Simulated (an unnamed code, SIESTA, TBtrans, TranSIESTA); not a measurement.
# Green-function transport: 2 layers of MgO(001) between Pt(100) leads (relaxed at zero bias, lead layers held), part 2 of 6

Which level of theory is enough for the transmission of 2 layers of MgO(001) between Pt(100) leads (relaxed at zero bias, lead layers held)? The current runs along the third cell vector; the first and last atoms are layers of the leads.

SIESTA 5.4.2, the unnamed code, TranSIESTA 5.4.2 and TBtrans 5.4.2; PBE, numerical atomic orbitals (DZP), PseudoDojo norm-conserving files converted to PSML; other levels are named step by step (the session's first sound run).

So far. Step 2 (Relaxation with the leads held): The path lists 7 of the run's 8 geometries; the energy of the last one is missing from the table. From the first geometry to the last the energy changes by -0.813 eV.

**3. The same cell by plane waves**

This step: PBE, plane waves with PAW; transmission by layers (unnamed code).

Plane waves have no basis tied to the atoms, so this run checks the orbital bases from outside. It uses PAW potentials and a periodic cell whose end atoms stand for the leads. Level: PBE, plane waves with PAW; transmission by layers.

File input.yaml:

```yaml
crystal:
  lattice:
    - [2.8072139213, 0.0, 0.0]
    - [0.0, 2.8072139213, 0.0]
    - [0.0, 0.0, 28.115]
  atoms:
    - { symbol: Pt, position: [0.0, 0.0, 0.0353014405] }
    - { symbol: Pt, position: [0.5000000142, 0.5000000142, 0.1059043216] }
    - { symbol: Pt, position: [0.0, 0.0, 0.1765072026] }
    - { symbol: Pt, position: [0.5000000142, 0.5000000142, 0.2471100836] }
    - { symbol: Pt, position: [-1.9e-09, -8.0e-10, 0.3139064739] }
    - { symbol: Pt, position: [0.500000011, 0.5000000108, 0.3822536885] }
    - { symbol: O, position: [0.5000000125, 0.5000000155, 0.4647310986] }
    - { symbol: Mg, position: [-8.5e-09, 3.0e-09, 0.4596881887] }
    - { symbol: O, position: [3.0e-09, 1.02e-08, 0.5352692512] }
    - { symbol: Mg, position: [0.5000000212, 0.5000000181, 0.5403113112] }
    - { symbol: Pt, position: [3.4e-09, -2.0e-10, 0.6177460404] }
    - { symbol: Pt, position: [0.500000007, 0.5000000085, 0.6860934726] }
    - { symbol: Pt, position: [0.0, 0.0, 0.7528899166] }
    - { symbol: Pt, position: [0.5000000142, 0.5000000142, 0.8234927976] }
    - { symbol: Pt, position: [0.0, 0.0, 0.8940956786] }
    - { symbol: Pt, position: [0.5000000142, 0.5000000142, 0.9646985597] }
kpoints:
  mp_grid: { grid: [10, 10, 1] }
hamiltonian:
  xc: pbe
scf:
  occupations: { method: fermi_dirac, width: 0.05 }
output:
  transmission: { leads: [[0, 2]], e_range: [-1.0, 1.0], de: 0.04, kmesh: [18, 18] }
  write_potential: true
  write_density: true
  volumetric_format: npy
```

Launch:

```bash
dft run input.yaml --threads 4 --pin off --max-ram 14336MiB --backend cpu --events-out ev --progress --plain --runs-dir out
```

Numbers of over 12 decimals in the logs are rounded to 6 here.

The log of the run:

```text
Warning: the atoms were moved onto the symmetric positions of the space group found under crystal.symmetry.tolerance 1.0e-5 (fractional; no operation is sought that the atoms, as they stand in a round, miss by more than twice it, and no atom is moved by as much as it), and the run uses the moved positions. Before a round's move an operation carried an atom to 1.24e-5 Å from where it should land, the largest such dist [...]
Engine: dft, aarch64-unknown-linux-gnu
Pseudopotentials: kind: paw
Pseudopotential: Pt, paw, valence charge 18, recommended cutoff 420 eV (normal), Pt.paw
Pseudopotential: O, paw, valence charge 6, recommended cutoff 420 eV (normal), O.paw
Pseudopotential: Mg, paw, valence charge 10, recommended cutoff 420 eV (normal), Mg.paw
Functional definition: PBE
  parameter kappa = 0.804
  parameter beta = 0.066725
  exchange = pbe_x(kappa = kappa, mu = beta*pi^2/3)
  correlation = pbe_c(beta = beta)
Crystal: 16 atoms, lattice volume = 221.559 Å³
Basis set: ecut = 420 eV, 4401 PW (Γ)
Bands: 149, of which v1, the nominal top of the filled ones, is band 124 counted from 1 (123 counted from 0)
Symmetry: 16 space group operations
Space group: P4/nmm (ITA 129), of the structure as read, at distance tolerance 6.1e-5 Å
k-points: 21 of 100
Non-local potential: Pt, projectors of the file, l = 0: 3, l = 1: 2, l = 2: 2, l = 3: 1
Non-local potential: O, projectors of the file, l = 0: 2, l = 1: 2, l = 2: 1
Non-local potential: Mg, projectors of the file, l = 0: 3, l = 1: 2, l = 2: 1
PAW form: soft (Blöchl's): semilocal exchange-correlation on the pseudo side does not see the compensation charge
PAW one-centre angular grid: Pt, 590 points (default); XC on 64 Gauss nodes
PAW one-centre angular grid: O, 110 points (default); XC on 64 Gauss nodes
PAW one-centre angular grid: Mg, 110 points (default); XC on 64 Gauss nodes
Initial density: superposition of atomic densities (neutral atoms: chi_scale 0, normalization atom), corrected by the library's trained network
Initial wavefunctions: pseudopotential atomic-orbital guess
Functional: x = pbe(κ = 0.804, μ = 0.219515), c = pbe(β = 0.066725)
SCF iter   1: F=—  HF=-155261.931967 eV  |F-HF|=—  |Δ(HF+E_count)|=         —  Δρ=8.72e-3  dr2=8.95e-1  ethr=1.77e-3  ⟨swp⟩=5.9  Hψ=11156  notcnv=0  defer=100
preconditioner: auto → Kerker (q_TF=auto, 2.780 Å⁻¹)  [metal: Δε(μ)=0.020 eV  Ē_g=9.292 eV  σ=0.050 eV  W_gap=0.10  n_scr=84 (ndim 8)  ℏωp=29.1 eV  f_vac=0.000  D(μ)=22.29/eV (n_scr^D=270)]
SCF iter   2: F=—  HF=-155261.917957 eV  |F-HF|=—  |Δ(HF+E_count)|=   1.40e-2  Δρ=4.04e-3  dr2=4.64e-1  ethr=3.61e-4  ⟨swp⟩=1.1  Hψ=3615  notcnv=0  defer=155
SCF iter   3: F=—  HF=-155261.905871 eV  |F-HF|=—  |Δ(HF+E_count)|=   1.21e-2  Δρ=1.32e-3  dr2=1.90e-1  ethr=1.87e-4  ⟨swp⟩=1.2  Hψ=2862  notcnv=0  defer=165
SCF iter   4: F=—  HF=-155261.894439 eV  |F-HF|=—  |Δ(HF+E_count)|=   1.14e-2  Δρ=8.17e-4  dr2=5.85e-2  ethr=7.64e-5  ⟨swp⟩=1.4  Hψ=2877  notcnv=0  defer=165
SCF iter   5: F=—  HF=-155261.892213 eV  |F-HF|=—  |Δ(HF+E_count)|=   2.23e-3  Δρ=3.60e-4  dr2=5.62e-3  ethr=2.36e-5  ⟨swp⟩=1.0  Hψ=3511  notcnv=0  defer=262
SCF iter   6: F=—  HF=-155261.892044 eV  |F-HF|=—  |Δ(HF+E_count)|=   1.68e-4  Δρ=1.27e-4  dr2=9.22e-4  ethr=2.26e-6  ⟨swp⟩=1.1  Hψ=2906  notcnv=0  defer=265
SCF iter   7: F=—  HF=-155261.892027 eV  |F-HF|=—  |Δ(HF+E_count)|=   1.77e-5  Δρ=3.81e-5  dr2=1.92e-5  ethr=3.72e-7  ⟨swp⟩=1.0  Hψ=2839  notcnv=0  defer=265
SCF iter   8: F=—  HF=-155261.891985 eV  |F-HF|=—  |Δ(HF+E_count)|=   4.17e-5  Δρ=1.45e-5  dr2=1.71e-6  ethr=7.76e-9  ⟨swp⟩=2.0  Hψ=3797  notcnv=0  defer=265
SCF iter   9: F=—  HF=-155261.891985 eV  |F-HF|=—  |Δ(HF+E_count)|=   1.32e-7  Δρ=4.65e-6  dr2=1.77e-7  ethr=6.90e-10  ⟨swp⟩=2.0  Hψ=4121  notcnv=0  defer=265
SCF iter  10: F=-155261.891985 eV  HF=-155261.891985 eV  |F-HF|=8.56e-9  |Δ(HF+E_count)|=   1.75e-9  Δρ=1.37e-6  dr2=1.11e-8  ethr=4.03e-11  ⟨swp⟩=7.7  Hψ=8862  notcnv=0
SCF 1 converged in 10 iterations: F = -155261.891985 eV  dr2 = 1.11e-8
  greatest PAW one-centre occupation: 1.000 electrons in one spin orbital (limit 2), on the Pt atom at site 11 (counted from 0), in its partial waves of l = 0
transmission: 297 of 2970 steps passed
transmission: 594 of 2970 steps passed
[...]
transmission: 2970 of 2970 steps passed
SCF converged after 10 iterations
Free energy (F): -155261.891985 eV
Harris-Foulkes:  -155261.891985 eV  (|F-HF|=8.56e-9)
Internal energy: -155261.705913 eV  (E = F + TS)
E sigma→0 (E₀):  -155261.798949 eV
Entropy (-TS):   -0.186072 eV (-11.630 meV/atom)
Fermi energy:    20.745302 eV
--- Per-component energies (eV) ---
  E_band       = -2341.522960
  E_kinetic    = 8168.786314
  E_local      = -24473.835051  (includes V_loc(G=0)·N_el)
  E_nonlocal   = 2685.544635
  E_hartree    = 9384.202910
  E_xc         = -3353.078061
  E_vxc        = -3905.562617  (∫ρ·V_xc dr)
  E_paw        = -114347.650979  (= ΣΔE_a)
  E_vpaw       = -3584.866907  (= ΣTr[D̂ρ^β])
  E_aug_tail   = 0.007373  (compensation charges beyond the density's cutoff)
  E_ewald      = -33325.683053
  E_smearing   = -0.186072  (= −TS)
  E_closure    = -0.000000  (closes the sum)
  Σ components = -155261.891985   (vs F -155261.891985, Δ=0.00e0)
--- Band table (eV; the first three rows and the last of 21) ---
  k-point 0: bands = [... 120 lower, 20.0261, 20.0261, 20.2158, 20.4170, 20.5289, 20.5289, 20.5749, 20.6679, ... 21 higher]
  k-point 1: bands = [... 120 lower, 19.9125, 19.9612, 20.0584, 20.2306, 20.2466, 20.4494, 20.4940, 20.6487, ... 21 higher]
  k-point 2: bands = [... 120 lower, 19.7000, 19.9251, 20.0747, 20.1559, 20.4201, 20.5648, 20.6643, 20.8344, ... 21 higher]
  k-point 20: bands = [... 120 lower, 21.2087, 21.2087, 21.3426, 21.3426, 22.7361, 22.7361, 23.5206, 23.5206, ... 21 higher]
--- Transmission ---
  basis      : 69 plane waves across, 54 finite elements along
  points     : 55, standing for a mesh of 18 x 18
  energies   : 51 from -1.000000 to 1.000000 eV about the Fermi level, 0.040000 eV apart; the leads are filled to 0.000000 eV, and channels, transmission and decay are at 0.000000 eV
  crystal 0  : Pt2, at the sites [0, 2], period 3.9700 Å, over 15.88 Å; its Hamiltonian steps by up to 31.4 meV: too much for a lead, lay more layers or, if its atoms are ordered, name the step of that order
    offset         : up to 0.0000 Å between an atom of the period and one for which it stands
    channels       : 2.154321e0 a spin
    conductance    : none, the energies end too early or step too widely for 300 K: set another output.transmission.e_range or a lower de, or, where they end at an eighth of basis.ecutwfc, a higher one
    slowest decay  : 0.0357 /Å at (0.4444, 0.0556)
  junction   : crystal 0 to crystal 0, 1.29 to 25.43 Å
    transmission   : 6.987462e-2 a spin
    conductance    : none, the energies end too early or step too widely for 300 K: set another output.transmission.e_range or a lower de, or, where they end at an eighth of basis.ecutwfc, a higher one
```

Elapsed: 1.8 min, on 4 threads of Arm Neoverse V1, shared host; peak memory 1.2 GiB; 5.5 min of CPU time.

This step gave:

```yaml
free_energy: -155261.8920 eV
transmission_at_the_fermi_level: 0.06987
```

One spin. The transmission by energy, zero at the Fermi level:

| energy (eV) | transmission |
| --- | --- |
| -1.000 | 0.0514 |
| -0.920 | 0.0663 |
| -0.880 | 0.0469 |
| -0.800 | 0.0342 |
| -0.760 | 0.0469 |
| -0.720 | 0.0292 |
| -0.640 | 0.0267 |
| -0.600 | 0.0283 |
| -0.520 | 0.0501 |
| -0.440 | 0.0385 |
| -0.360 | 0.0391 |
| -0.320 | 0.0476 |
| -0.280 | 0.0483 |
| -0.240 | 0.0399 |
| -0.160 | 0.0431 |
| -0.120 | 0.0469 |
| -0.040 | 0.0607 |
| 0.000 | 0.0699 |
| 0.040 | 0.0682 |
| 0.120 | 0.0593 |
| 0.160 | 0.0607 |
| 0.240 | 0.0639 |
| 0.320 | 0.0687 |
| 0.360 | 0.0707 |
| 0.440 | 0.0736 |
| 0.520 | 0.0761 |
| 0.600 | 0.0782 |
| 0.640 | 0.0791 |
| 0.720 | 0.0807 |
| 0.800 | 0.0817 |
| 0.880 | 0.0825 |
| 0.920 | 0.0829 |
| 1.000 | 0.0824 |

One spin. Open channels of the lead against energy, zero at the Fermi level:

energy (eV), open channels of the lead and a bar from the least value:
```
   -1.000       2.04 ######################
   -0.960       2.11 #######################
   -0.880       1.95 ####################
   -0.840       1.86 ###################
   -0.800       1.86 ###################
   -0.720       1.86 ###################
   -0.680       1.83 ##################
   -0.640       1.96 #####################
   -0.560       2.10 #######################
   -0.520       2.19 ########################
   -0.440       2.30 ##########################
   -0.400       2.23 #########################
   -0.360       2.16 ########################
   -0.280       2.35 ###########################
   -0.240       2.44 #############################
   -0.200       2.51 ##############################
   -0.120       2.36 ###########################
   -0.080       2.31 ###########################
   -0.040       2.35 ###########################
    0.000       2.15 ########################
    0.040       2.08 #######################
    0.080       1.90 ####################
    0.120       1.66 ###############
    0.200       1.35 ##########
    0.240       1.23 ########
    0.280       1.14 ######
    0.360       1.10 ######
    0.400       1.10 ######
    0.440       0.89 ##
    0.520       0.78 
    0.560       0.78 
    0.640       0.78 
    0.680       0.78 
    0.720       0.83 #
    0.800       0.85 #
    0.840       0.88 ##
    0.880       0.90 ##
    0.960       1.00 ####
    1.000       0.92 ##
```

The transmission at the Fermi level is 0.0699.

**4. One principal layer of the lead**

This step: PBE, numerical atomic orbitals (DZP), PseudoDojo norm-conserving files converted to PSML; periodic bulk run (SIESTA 5.4.2).

System of this step: principal layer of the lead. The cell holds 4 atoms: 4 Pt. Cell: a = 2.807 Å, b = 2.807 Å, c = 7.940 Å, α = 90.0°, β = 90.0°, γ = 90.0°. The structure's axis is c.

First the electrode alone: a periodic run of one principal layer, saved for the self-energies. Its Fermi level is the reference for all that follows.

File ELEC.fdf:

```
SystemLabel ELEC
NumberOfAtoms 4
NumberOfSpecies 3
%block ChemicalSpeciesLabel
  1 78 Pt
  2 8 O
  3 12 Mg
%endblock ChemicalSpeciesLabel
LatticeConstant 1.0 Ang
%block LatticeVectors
  2.807214 0.000000 0.000000
  0.000000 2.807214 0.000000
  0.000000 0.000000 7.940000
%endblock LatticeVectors
AtomicCoordinatesFormat Ang
%block AtomicCoordinatesAndAtomicSpecies
  0.000000 0.000000 0.992500 1
  1.403607 1.403607 2.977500 1
  0.000000 0.000000 4.962500 1
  1.403607 1.403607 6.947500 1
%endblock AtomicCoordinatesAndAtomicSpecies
XC.Functional GGA
XC.Authors PBE
PAO.BasisSize DZP
PAO.EnergyShift 0.01 Ry
PAO.SplitNorm 0.15
Mesh.Cutoff 300 Ry
ElectronicTemperature 300 K
Spin non-polarized
MaxSCFIterations 200
SCF.MustConverge true
SCF.DM.Tolerance 0.0001
SCF.H.Tolerance 0.001 eV
SCF.Mixer.Method Pulay
SCF.Mixer.Weight 0.05
SCF.Mixer.History 10
WriteMullikenPop 1
%block kgrid.MonkhorstPack
  10 0 0 0.0
  0 10 0 0.0
  0 0 12 0.0
%endblock kgrid.MonkhorstPack
Diag.ParallelOverK true
TS.HS.Save true
TS.DE.Save true
```

Launch:

```bash
OMP_NUM_THREADS=1 mpirun -n 4 siesta ELEC.fdf > dzp.lead.out
```

The log of the run:

```text
[set-up: chosen lines alone; mixer, timer, moment and ruler lines and repeats of a warning are left out throughout]
                           *  WELCOME TO SIESTA  *
reinit: Reading from file ELEC.fdf
reinit: System Label: ELEC
Semicore shell(s) with  8 electrons included in the valence for Pt
Semicore shell(s) with  8 electrons included in the valence for Mg
%block PAO.Basis                 # Define Basis set
# WARNING: This information might be incomplete!
Pt                    5                    # Species label, number of l-shells
 n=5   0   1                         # n, l, Nzeta
   2.496
   1.000
 n=6   0   2                         # n, l, Nzeta
   6.393      4.658
   1.000      1.000
 n=5   1   1                         # n, l, Nzeta
   2.949
   1.000
 n=6   1   1                         # n, l, Nzeta
   6.393
   1.000
 n=5   2   2                         # n, l, Nzeta
   4.859      3.270
   1.000      1.000
O                     2                    # Species label, number of l-shells
 n=2   0   2                         # n, l, Nzeta
   3.532      2.299
   1.000      1.000
 n=2   1   2 P   1                   # n, l, Nzeta, Polarization, NzetaPol
   4.300      2.782
   1.000      1.000
Mg                    4                    # Species label, number of l-shells
 n=2   0   1                         # n, l, Nzeta
   2.332
   1.000
 n=3   0   2                         # n, l, Nzeta
   7.124      5.248
   1.000      1.000
 n=2   1   1                         # n, l, Nzeta
   2.593
   1.000
 n=3   1   1                         # n, l, Nzeta
   7.124
   1.000
%endblock PAO.Basis
siesta: System type = bulk
initatomlists: Number of atoms, orbitals, and projectors:      4    76   128
redata: Spin configuration                          = none
redata: Mesh Cutoff                                 =   300.0000 Ry
redata: Max. number of SCF Iter                     =      200
Total number of electrons:    72.000000
siesta: k-grid: Number of k-points = 660
Attempting to read DM from file... Failed...
InitMesh: MESH = 30 x 30 x 90 = 81000
InitMesh: Mesh cutoff (required, used) =   300.000   315.641 Ry
[...]
iscf     Eharris(eV)        E_KS(eV)     FreeEng(eV)     dDmax    Ef(eV) dHmax(eV)
   scf:    1   -14185.444964   -14201.009646   -14201.024335  1.023516  0.443747  9.494283
   scf:    2   -14204.487270   -14202.774156   -14202.789036  0.077497  0.191435  8.511179
   scf:    3   -14213.136028   -14209.918439   -14209.934255  0.586741 -2.035265  0.084728
   scf:    4   -14209.923016   -14209.921900   -14209.937530  0.010977 -1.990845  0.110233
   scf:    5   -14209.922777   -14209.922405   -14209.938097  0.010422 -2.058619  0.013811
   scf:    6   -14209.922431   -14209.922437   -14209.938103  0.002106 -2.047892  0.018491
   scf:    7   -14209.922445   -14209.922442   -14209.938117  0.000867 -2.054437  0.007057
mix: Pulay -- inversion failed, > SVD [rank/size] 3 / 6
   scf:    8   -14209.922436   -14209.922440   -14209.938121  0.000492 -2.056850  0.000624
   scf:    9   -14209.922440   -14209.922440   -14209.938121  0.000022 -2.056708  0.000338
SCF Convergence by DM+H criterion
max |DM_out - DM_in|         :     0.0000220764
max |H_out - H_in|      (eV) :     0.0003380366
SCF cycle converged after 9 iterations
[...]
siesta: E_KS(eV) =           -14209.9224
[...]
Max    0.003347    constrained
[...]
siesta: Final energy (eV):
siesta:  Band Struct. =   -2335.916984
siesta:       Kinetic =    4050.746366
siesta:       Hartree =    2127.652995
siesta:         Edftu =       0.000000
siesta:       Eso     =       0.000000
siesta:    Ext. field =       0.000000
siesta:         Exch. =   -2427.995053
siesta:         Corr. =    -156.971126
siesta:     Bulk bias =       0.000000
siesta:   Exch.-corr. =   -2584.966179
siesta:  Ion-electron =   -8788.997827
siesta:       Ion-ion =   -9014.357795
siesta:       Ekinion =       0.000000
siesta: D3 dispersion =       0.000000
siesta:         Total =  -14209.922440
siesta:         Fermi =      -2.056708
[...]
WARNING: BASIS_ENTHALPY and BASIS_HARRIS_ENTHALPY files are deprecated. They will be removed in future releases.
[...]
Mulliken Atomic Populations:
Atom #   charge [q] valence [e]  Species
     1     0.000000   18.000000  Pt
     2     0.000000   18.000000  Pt
     3    -0.000000   18.000000  Pt
     4    -0.000000   18.000000  Pt
--------------------
 Total    -0.000000
[...]
Job completed
Job completed
```

This step gave:

| Quantity | Value |
| --- | --- |
| free energy | -14209.9381 eV |
| Fermi energy | -2.057 eV |
| orbitals | 76 |
| largest coupling past the next principal layer | 0 eV |

SIESTA lists orbital radii in bohr. The longest on the lead's atoms, 6.39 bohr, is 3.38 Å, so two such orbitals overlap up to 6.77 Å; the nearest atoms of layers two apart are 10.12 Å apart. The projectors of the pseudopotentials let the Hamiltonian reach a little farther than the overlap.

A principal layer may touch only the next one. The stored Hamiltonian has no element past the next layer.

[end of part 2 of 6]

[Logs are printed without paths, hosts, clocks, repeated set-up lines and the standing remarks that a program may print on its own settings, such as how far it seeks lower states.]

[Hosts, paths, dates, database ids (printed as entryN), source tags and the programs' standing remarks are cut or masked in the printed files.]

[The hand estimate by Mott's formula is printed only where it lies within 25 % of the full integral.]
